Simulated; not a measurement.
# Sr2C (built on the sites of a database entry of Be2C): cost and accuracy of phonon frequencies, part 4 of 4

Wanted: the same phonon run on Sr2C (built on the sites of a database entry of Be2C) at several levels of theory.

DFT PBEsol, scalar-relativistic, plane waves, PAW (the session's first sound run).

So far. Step 14 (Relaxation at the next level, cutoff 420 eV, spin …): The volume is 25.60 Å³/atom, +6.0 % against the base level. Step 15 (Phonons at this level, cutoff 420 eV, spin spin-orbit): The highest optical mode at the zone centre (no LO-TO term) is 167.0 cm⁻¹, -36.2 cm⁻¹ against the base run, at a volume +6.0 % from the base. Acoustic zeros apart, the lowest mode solved is imaginary, 47.0i cm⁻¹, so the energy falls along it.

The structure was built from a prototype and need not be the compound's stable phase.

## Step 16: The series together

Times are for 8 threads of Arm Neoverse N1, shared host. Results by setting:

```
no.                level  highest optical mode at the zone centre (no LO-TO term) (cm⁻¹)  volume per atom (Å³)  lowest optical zone-centre mode (cm⁻¹)     time  memory (GiB)
  1          PBEsol, PAW                                                           203.2                 24.14                                   127.7     60 s           1.5
  2             LDA, PAW                                                           238.9                 22.98                                   127.7     59 s           1.4
  3             PBE, PAW                                                           166.6                 25.60                                   127.7     65 s           1.6
  4  PBEsol, PAW, 250 eV                                                           201.0                 24.00                                   127.8     32 s          0.95
  5          revPBE, PAW                                                           145.4                 26.54                                   127.0     76 s           1.6
  6         PBE+SOC, PAW                                                           167.0                 25.60                                   127.7  5.5 min           4.8
```

The runs together. The phonon density of states by wavenumber; read off at these points; values in 1/cm⁻¹/cell:

```
wavenumber (cm⁻¹)  PBEsol, PAW  LDA, PAW  PBE, PAW  PBEsol, PAW, 250 eV  revPBE, PAW  PBE+SOC, PAW
            -20.0      0.00157    8.6e-4   0.00332              0.00164      0.00511       0.00332
              0.0      0.00180   0.00104   0.00328              0.00186      0.00410       0.00328
             20.0      0.00577   0.00383    0.0101              0.00596       0.0227        0.0101
             40.0       0.0360    0.0199    0.0393               0.0375       0.0318        0.0393
             47.5       0.0460    0.0361    0.0346               0.0459       0.0310        0.0347
             60.0       0.0375    0.0483    0.0330               0.0367       0.0353        0.0330
             80.0       0.0366    0.0378    0.0416               0.0366       0.0629        0.0412
             92.5       0.0459    0.0424    0.0764               0.0493       0.0585        0.0755
             97.5       0.0620    0.0504    0.0398               0.0673       0.0717        0.0398
            100.0       0.0368    0.0498    0.0516               0.0413       0.0793        0.0509
            112.5       0.0672    0.0243     0.111               0.0825       0.0211         0.111
            117.5       0.0993    0.0533    0.0527                0.104       0.0214        0.0557
            120.0        0.101    0.0614    0.0426               0.0990       0.0312        0.0439
            127.5        0.109    0.0793    0.0411               0.0925       0.0226        0.0417
            132.5       0.0586     0.110    0.0251               0.0381       0.0213        0.0253
            140.0       0.0292    0.0750    0.0246               0.0285       0.0425        0.0246
            160.0      0.00885    0.0227    0.0438              0.00894       0.0367        0.0435
            177.5       0.0575   0.00798    0.0534               0.0544       0.0401        0.0540
            180.0       0.0545    0.0134    0.0411               0.0447       0.0342        0.0416
            200.0       0.0418    0.0201    0.0150               0.0401       0.0138        0.0151
            202.5       0.0475    0.0206    0.0143               0.0271       0.0131        0.0143
            220.0       0.0151    0.0282    0.0109               0.0136      0.00979        0.0109
            232.5       0.0119    0.0540    0.0089               0.0106      0.00425       0.00894
            240.0       0.0105    0.0232   0.00519              0.00906      0.00439       0.00531
            260.0      0.00379    0.0107    0.0133              0.00647       0.0235        0.0131
            280.0       0.0178   0.00362    0.0264               0.0248       0.0146        0.0265
            300.0       0.0242    0.0214   0.00702               0.0127      0.00188       0.00713
            320.0      0.00503    0.0188         -               9.1e-4            -             -
```

The runs together, line C. The partial phonon density of states, C by wavenumber; read off at these points; values in 1/cm⁻¹/cell:

| wavenumber (cm⁻¹) | PBEsol, PAW | LDA, PAW | PBE, PAW | PBEsol, PAW, 250 eV | revPBE, PAW | PBE+SOC, PAW |
| --- | --- | --- | --- | --- | --- | --- |
| -40.0 | 0 | - | 0 | 0 | 1.2e-6 | 0 |
| -20.0 | 0 | 0 | 0 | 0 | 2.0e-5 | 0 |
| 0.0 | 1.0e-5 | 9.5e-6 | 1.0e-5 | 1.0e-5 | 1.1e-5 | 1.0e-5 |
| 20.0 | 1.7e-4 | 1.1e-4 | 3.4e-4 | 1.9e-4 | 9.0e-4 | 3.4e-4 |
| 40.0 | 0.00101 | 5.9e-4 | 0.00112 | 0.00121 | 9.7e-4 | 0.00111 |
| 60.0 | 8.9e-4 | 9.1e-4 | 3.4e-4 | 0.00101 | 0.00250 | 3.3e-4 |
| 80.0 | 4.9e-4 | 5.4e-4 | 0.00318 | 6.7e-4 | 0.0118 | 0.00299 |
| 100.0 | 9.6e-4 | 7.8e-4 | 0.0113 | 0.00395 | 0.0161 | 0.0114 |
| 120.0 | 0.00880 | 4.2e-4 | 0.00468 | 0.00945 | 0.00413 | 0.00492 |
| 122.4 | 0.00952 | 5.6e-4 | 0.00303 | 0.00921 | 0.00385 | 0.00311 |
| 140.0 | 5.8e-4 | 0.00280 | 6.9e-4 | 6.2e-4 | 0.0135 | 6.8e-4 |
| 160.0 | 1.3e-4 | 3.2e-4 | 0.0299 | 6.8e-4 | 0.0219 | 0.0300 |
| 174.9 | 0.0236 | 0.00354 | 0.0362 | 0.0386 | 0.0234 | 0.0365 |
| 180.0 | 0.0437 | 0.0112 | 0.0272 | 0.0328 | 0.0222 | 0.0277 |
| 197.4 | 0.0361 | 0.0181 | 0.0125 | 0.0410 | 0.0132 | 0.0127 |
| 200.0 | 0.0373 | 0.0194 | 0.0104 | 0.0401 | 0.0115 | 0.0105 |
| 220.0 | 0.0172 | 0.0290 | 0.0110 | 0.0116 | 0.00991 | 0.0111 |
| 232.5 | 0.0120 | 0.0416 | 0.00794 | 0.00914 | 0.00428 | 0.00795 |
| 240.0 | 0.00977 | 0.0241 | 0.00480 | 0.00907 | 0.00665 | 0.00492 |
| 260.0 | 0.00485 | 0.00942 | 0.0120 | 0.00753 | 0.0213 | 0.0118 |
| 277.5 | 0.0152 | 0.00632 | 0.0263 | 0.0225 | 0.0160 | 0.0263 |
| 280.0 | 0.0165 | 0.00604 | 0.0244 | 0.0242 | 0.0143 | 0.0244 |
| 297.5 | 0.0269 | 0.0184 | 0.00856 | 0.0164 | 0.00315 | 0.00868 |
| 300.0 | 0.0233 | 0.0183 | 0.00766 | 0.0132 | 0.00214 | 0.00778 |
| 307.5 | 0.0159 | 0.0254 | 0.00212 | 0.00756 | 1.1e-4 | 0.00214 |
| 320.0 | 0.00553 | 0.0198 | 0 | 0.00115 | 0 | 0 |
| 340.0 | 0 | 0.00507 | - | - | - | - |

## Step 17: Relaxation at the next level, cutoff 500 eV, spin none

This rung adds a tenth of exact exchange to r2SCAN. The cell is relaxed at this level first, starting from the base cell; the level goes from PBEsol, PAW to r2SCANh, PAW, with a 6×6×6 k mesh and a cutoff of 500 eV.

This step: DFT r2SCANh, scalar-relativistic, plane waves, PAW.

The input, input.yaml:

```yaml
crystal:
  lattice:
    - [0.0, 3.3085154113, 3.3085154113]
    - [3.3085154113, 0.0, 3.3085154113]
    - [3.3085154113, 3.3085154113, 0.0]
  atoms:
    - { symbol: Sr, position: [0.25, 0.25, 0.25] }
    - { symbol: Sr, position: [0.75, 0.75, 0.75] }
    - { symbol: C, position: [0.0, 0.0, 0.0] }
kpoints:
  mp_grid: { grid: [6, 6, 6] }
hamiltonian:
  xc: r2scanh
scf:
  occupations: { method: methfessel_paxton, width: 0.2 }
output:
  forces: true
  stress: true
  eigenvalues: true
relax:
  adjacent_minimum: "off"
  f_tol: 0.001
  max_steps: 60
  cell: { stress_tol: 0.01 }
```

The run is started by

```sh
dft run input.yaml --threads 8 --pin off --max-ram 14336MiB --backend cpu --events-out ev --progress --plain --runs-dir out
```

Numbers of over 12 decimals in the logs are rounded to 6 here.

Output:

```text
Engine: dft, aarch64-unknown-linux-gnu
Pseudopotentials: kind: paw
Pseudopotential: Sr, paw, valence charge 10, recommended cutoff 500 eV (meta_gga), Sr.paw
Pseudopotential: C, paw, valence charge 4, recommended cutoff 500 eV (meta_gga), C.paw
Functional definition: r2SCANh
  parameter a = 0.1
  parameter k0 = 0.174
  parameter k1 = 0.065
  parameter a1 = 4.9479
  exchange = (1 - a)*r2scan_x(k0 = k0, k1 = k1, a1 = a1) + a*exact_x
  correlation = r2scan_c
[...]
Σ components = -7359.993698   (vs F -7359.993698, Δ=0.00e0)
--- Band table (eV; the first three rows and the last of 16) ---
  k-point 0: bands = [... 8 lower, -1.4449, 6.2894, 6.2894, 6.2894, 8.0985, 9.8393]
  k-point 1: bands = [... 8 lower, -1.3119, 5.8888, 6.4613, 6.4613, 9.2112, 10.0571]
  k-point 2: bands = [... 8 lower, -1.0624, 5.8047, 6.8561, 6.8561, 10.5120, 10.6478]
  k-point 15: bands = [... 8 lower, -0.8562, 6.1062, 7.0803, 7.6270, 8.3115, 11.0041]
End of that report.
Error: SIGTERM received: cancelled by the caller after 87 completed hybrid outer cycles
[key lines of the parts left out:]
Free energy (F): -7359.993698 eV
Fermi energy:    7.755420 eV
```

Wall time 9.2 min (8 threads of Arm Neoverse N1, shared host); peak memory 2.2 GiB.

The run was cut off at its time limit.

The program's message: “cancelled by the caller after 87 completed hybrid outer cycles”

## Step 18: The ladder

All rungs together, with their cost.

Cost is the CPU time of the rung's last relaxation and its phonon run. Ladder, by row:

| level | volume (Å³/atom) | gap on mesh (eV) | highest optical mode at Γ (cm⁻¹) | lowest solved mode, acoustic zeros apart (cm⁻¹) | highest frequency (cm⁻¹) | zero-point energy (eV/cell) | mean ε∞ | core-minutes |
| --- | --- | --- | --- | --- | --- | --- | --- | --- |
| PBEsol, PAW | 24.14 | 0 | 203.2 | -39.5 | 331.1 | – | – | 7.9 |
| LDA, PAW | 22.98 | 0 | 238.9 | -31 | 357.2 | – | – | 8.4 |
| PBE, PAW | 25.6 | 0 | 166.6 | -47 | 309.9 | – | – | 9.3 |
| PBEsol, PAW, 250 eV | 24 | 0 | 201 | -40.3 | 320.8 | – | – | 4.5 |
| revPBE, PAW | 26.54 | 0 | 145.4 | -50.4 | 303.6 | – | – | 10.9 |
| PBE+SOC, PAW | 25.6 | 0 | 167 | -47 | 309.8 | – | – | 48.9 |

## Step 19: Results

```yaml
highest_optical_mode_at_the_zone_centre_no_lo_to_term_pbesol_paw: 203 cm⁻¹
highest_optical_mode_at_the_zone_centre_no_lo_to_term_lda_paw: 239 cm⁻¹
highest_optical_mode_at_the_zone_centre_no_lo_to_term_pbe_paw: 167 cm⁻¹
highest_optical_mode_at_the_zone_centre_no_lo_to_term_pbesol_paw_250_ev: 201 cm⁻¹
highest_optical_mode_at_the_zone_centre_no_lo_to_term_revpbe_paw: 145 cm⁻¹
highest_optical_mode_at_the_zone_centre_no_lo_to_term_pbe_soc_paw: 167 cm⁻¹
```

**Reading.** By the CPU time of the phonon run, the cheapest rung within 2 % of the dearest one (PBE+SOC, PAW, 167 cm⁻¹) in this frequency is PBE, PAW (167 cm⁻¹). Cost alone does not say which rung is right; that takes a measurement or a higher method. Across the rungs the highest optical mode at the zone centre (no LO-TO term) spans 145 cm⁻¹ (revPBE, PAW) to 239 cm⁻¹ (LDA, PAW), a spread of 46.0 % of the base value, while the cell spans 22.98 (LDA, PAW) to 26.54 Å³/atom (revPBE, PAW). The structure has imaginary modes at every level. The phonon runs cost from 3.9 min (PBEsol, PAW, 250 eV) to 43 min (PBE+SOC, PAW) of CPU time. The lowest optical mode at Γ spans 127 cm⁻¹ (revPBE, PAW) to 128 cm⁻¹ (PBEsol, PAW, 250 eV). With no gap, or one that is small against the smearing, the frequencies hang on the k mesh and the smearing, most of all near Kohn anomalies. The program warns that a cutoff lies under the one recommended for the potentials. A phonon run warned that its eigensolver left some bands unconverged in a pass. The starting cell was built on a prototype and not taken from a measurement, so the phase need not exist. These are harmonic frequencies at zero temperature: anharmonic shifts, linewidths and thermal expansion are left out.

[Logs are printed without paths, hosts, clocks, repeated set-up lines and the standing remarks that a program may print on its own settings, such as how far it seeks lower states.]

[Hosts, paths, dates, database ids (printed as entryN), source tags and the programs' standing remarks are cut or masked in the printed files.]
